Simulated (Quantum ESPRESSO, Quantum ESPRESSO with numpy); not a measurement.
# What limits the mobility in ZnH2 (invented, CdI2 type), part 2 of 2

Wanted: Fröhlich constants, polaron energies and a first estimate of mobilities in ZnH2 (invented, CdI2 type). The cell was relaxed beforehand at this level; its volume lies 35.0 % under that of the starting entry.

Quantum ESPRESSO 7.5; DFT PBEsol, scalar-relativistic, plane waves, GBRV ultrasoft pseudopotentials.

So far. Step 5 (Zone-centre phonons and dielectric response): The three lowest modes stand at up to 22 cm⁻¹ in size, where pure translations would give zero. Step 6 (Modes, infrared intensities and the static constant): The highest mode in this list at Γ, 1138.8 cm⁻¹, is mostly motion of H (100 % of the kinetic energy). The strongest infrared line lies at 419 cm⁻¹ (E_u L_3' I).

## (9) Models fed with these numbers

The masses and dielectric data now enter closed formulas: Feynman's polaron for polar coupling, and, with the potentials and the stiffness, relaxation times for acoustic, polar and impurity scattering.

This step: DFT PBEsol, scalar-relativistic, plane waves, GBRV ultrasoft pseudopotentials (Quantum ESPRESSO with numpy post-processing).

Numbers from this step:

* electron hydrogenic level: 4.93 meV, effective-mass donor or acceptor, conductivity mass and static constant
* electron bohr radius: 50.7 Å
* hole hydrogenic level: 8.56 meV, effective-mass donor or acceptor, conductivity mass and static constant
* hole bohr radius: 29.2 Å
* Fröhlich estimate of the gap shift: -178 meV, zero-point, weak-coupling estimate
* Wannier exciton binding: 47.1, 3.13 meV, with eps_inf and with eps_static

Parabolic valleys; elastic rates added, polar scattering with in-scattering (Rode's ladder). Electrons at 300 K, model:

```
n = N_ionised (cm^-3)  mobility (cm²/Vs)  |S| (uV/K)  conductivity (S/cm)  power factor (uW/cm K²)
              1.00e15                972         995                0.156                    0.154
              1.00e16                962         797                 1.54                     0.98
              1.00e17                910         603                 14.6                      5.3
              1.00e18                744         417                  119                     20.7
              1.00e19                485         231                  776                     41.4
              1.00e20                252          69                 4040                     19.1
```

Parabolic valleys; elastic rates added, polar scattering with in-scattering (Rode's ladder). Holes at 300 K, model:

```
n = N_ionised (cm^-3)  mobility (cm²/Vs)  |S| (uV/K)  conductivity (S/cm)  power factor (uW/cm K²)
              1.00e15                762        1144                0.122                     0.16
              1.00e16                755         946                 1.21                     1.08
              1.00e17                714         752                 11.4                     6.47
              1.00e18                573         565                 91.8                     29.3
              1.00e19                350         378                  560                     80.3
              1.00e20                211         176                 3370                      105
```

Isotropic Froehlich model, one effective LO mode; binding, v, w, mass and radius near 0 K, while the mobility takes v and w at 300 K. Polarons, by row:

```
 carrier  Froehlich alpha  alpha hw (meV)  Feynman binding energy (meV)     v     w  model mass v²/w² (band masses)  radius (Å)  Hellwarth mobility at 300 K (cm²/Vs)
electron            0.695              81                          82.1  3.02  2.86                            1.12        27.2                                   537
    hole            0.832              97                          98.5  3.04  2.84                            1.15        20.7                                   251
```

300 K, model. The mobility by carriers; values in cm²/Vs:

```
carriers (cm^-3)  electron, mobility  hole, mobility
          1.0e15                 972             762
          1.0e16                 962             755
          1.0e17                 910             714
          1.0e18                 744             573
          1.0e19                 485             350
          1.0e20                 252             211
```

Models at n = N_ionised = 1e16 cm^-3; no intervalley or optical deformation scattering. Table of electron mobility by temperature; values in cm²/Vs:

```
temperature (K)  Hellwarth polaron  acoustic  polar optical  impurity  total
            100              1.6e6      9300          2.0e7     90300   6990
            150              26500      5060          2.3e5     1.5e5   4300
            200               3610      3290          24200     2.1e5   2650
            300                537      1790           2450     3.5e5    962
            400                218      1160            726     5.0e5    421
            500                129       832            335     6.7e5    228
            700               72.2       502            132     1.0e6    102
```

Models at n = N_ionised = 1e16 cm^-3; no intervalley or optical deformation scattering. The hole mobility by temperature; values in cm²/Vs:

```
temperature (K)  Hellwarth polaron  acoustic  polar optical  impurity  total
            100              7.7e5     12900          9.5e6     59100   8210
            150              12400      7010          1.1e5     97000   5270
            200               1690      4550          11700     1.4e5   2890
            300                251      2480           1180     2.3e5    755
            400                102      1610            351     3.4e5    278
            500               60.4      1150            162     4.5e5    138
            700               33.8       696           63.7     7.0e5   57.7
```

Formulas: α = (e²/4πε₀ħ)(1/ε∞ − 1/ε₀)√(m/2ħω) with the density-of-states mass of one valley; Feynman's variational v and w at temperature (Ōsaka), with Hellwarth's mobility on the conductivity mass; acoustic rate ∝ D² kT g(E)/C; Brooks–Herring impurities; elastic rates added at each energy, and the polar term solved with its in-scattering on Rode's ladder of energies E ± ħω; hydrogenic level 13.6 eV · m/ε₀² on the conductivity mass. The relaxation-time rows were computed again from the same inputs, since a first pass had left out the in-scattering and read low.

The models took:

| Quantity | Value |
| --- | --- |
| masses from | DFT PBEsol, scalar-relativistic, plane waves, GBRV ultrasoft pseudopotentials  |
| coupling from | DFT PBEsol, scalar-relativistic, plane waves, GBRV ultrasoft pseudopotentials  |
| ε∞ | 7.422  |
| ε static | 28.79  |
| LO energy | 116.6 meV, effective (Hellwarth-Biaggio B) |
| longitudinal modulus | 86.3 GPa |
| potential reference | deepest semicore band  |
| electron DOS mass | 0.414 m_e, one valley and band |
| electron conductivity mass | 0.301 m_e |
| electron valleys or bands | 2  |
| electron deformation potential | 6.06 eV (0.5 at least) |
| hole DOS mass | 0.593 m_e, one valley and band |
| hole conductivity mass | 0.521 m_e |
| hole valleys or bands | 6  |
| hole deformation potential | 2.99 eV (0.5 at least) |

## (10) Summary of results

* electron polaron: α = 0.695, binding 82.1 meV, Hellwarth mobility (polar modes) 537 cm²/Vs at 300 K
* hole polaron: α = 0.832, binding 98.5 meV, Hellwarth mobility (polar modes) 251 cm²/Vs at 300 K
* electron mobility, model, 300 K, 1e17 cm⁻³: 910 cm²/Vs
* hole mobility, model, 300 K, 1e17 cm⁻³: 714 cm²/Vs
* electron hydrogenic level: 4.93 meV, effective-mass donor or acceptor, conductivity mass and static constant
* electron bohr radius: 50.7 Å
* hole hydrogenic level: 8.56 meV, effective-mass donor or acceptor, conductivity mass and static constant
* hole bohr radius: 29.2 Å
* Fröhlich estimate of the gap shift: -178 meV, zero-point, weak-coupling estimate
* Wannier exciton binding: 47.1, 3.13 meV, with eps_inf and with eps_static

**Reading.** The relaxation-time mobilities include in-scattering, computed again from the inputs after a first pass without it. Both carriers couple weakly to the polar modes (α under 1), and a band picture holds. The continuum model cannot tell whether a carrier traps itself on a few atoms, as holes do in many halides and oxides. Two models stand side by side: the polaron model dresses the carrier and counts polar modes alone, while the relaxation-time model keeps the bare mass and adds acoustic and impurity scattering, so their mobilities need not agree. Hellwarth's formula also reads low where kT is well under the phonon energy, by about 3kT/2ħω. For electrons at 300 K and 1e16 cm⁻³ the acoustic scattering limits the model's mobility. For holes at 300 K and 1e16 cm⁻³ the polar optical scattering limits the model's mobility. The pressure coefficient in the table follows from the strain along each axis, since pressure strains this cell unevenly. The masses differ strongly by direction, which one averaged mobility hides. These are closed-form models on parabolic, isotropic bands, good for trends. They leave out intervalley, optical deformation and piezoelectric scattering, so where polar coupling is weak the mobilities can be several times too high, for holes up to ten times. Semilocal functionals usually give gaps that are too small, and light masses that are too light along with them. The structure was built on a prototype and is not known to exist; its stability against other structures was not tested. Below cubic symmetry pressure strains the axes unequally, so the pressure coefficient is built from the potentials along the axes and differs from −a/B.

Measured cost of this study's runs, whether or not they are used above (PBEsol, ZnH2, 3 atoms, cutoff 45 Ry), on shared hosts:

| program | run | k-mesh | hardware | runs | wall time |
| --- | --- | --- | --- | --- | --- |
| Quantum ESPRESSO's pw.x | SCF | 9×9×6 | 4 MPI ranks of Arm Neoverse V1 | 1 | 4.8 s |
| Quantum ESPRESSO's pw.x | bands at fixed density | – | 4 MPI ranks of Arm Neoverse V1 | 1 | 5 s |
| Quantum ESPRESSO's ph.x | phonons by linear response | 9×9×6 | 4 MPI ranks of Arm Neoverse V1 | 1 | 1.8 min |
| Quantum ESPRESSO's dynmat.x | zone-centre modes, IR and Raman | 9×9×6 | 1 thread of Arm Neoverse V1 | 3 | 0.45 to 0.46 s each |

Each time is that of one step. Some steps read the files of earlier runs, which need not all be listed here.

[Launcher and loader lines and one remark on files are left out of these logs.]

[Logs are printed without paths, hosts, clocks, repeated set-up lines and the standing remarks that a program may print on its own settings, such as how far it seeks lower states.]

[Hosts, paths, dates, database ids (printed as entryN), source tags and the programs' standing remarks are cut or masked in the printed files.]
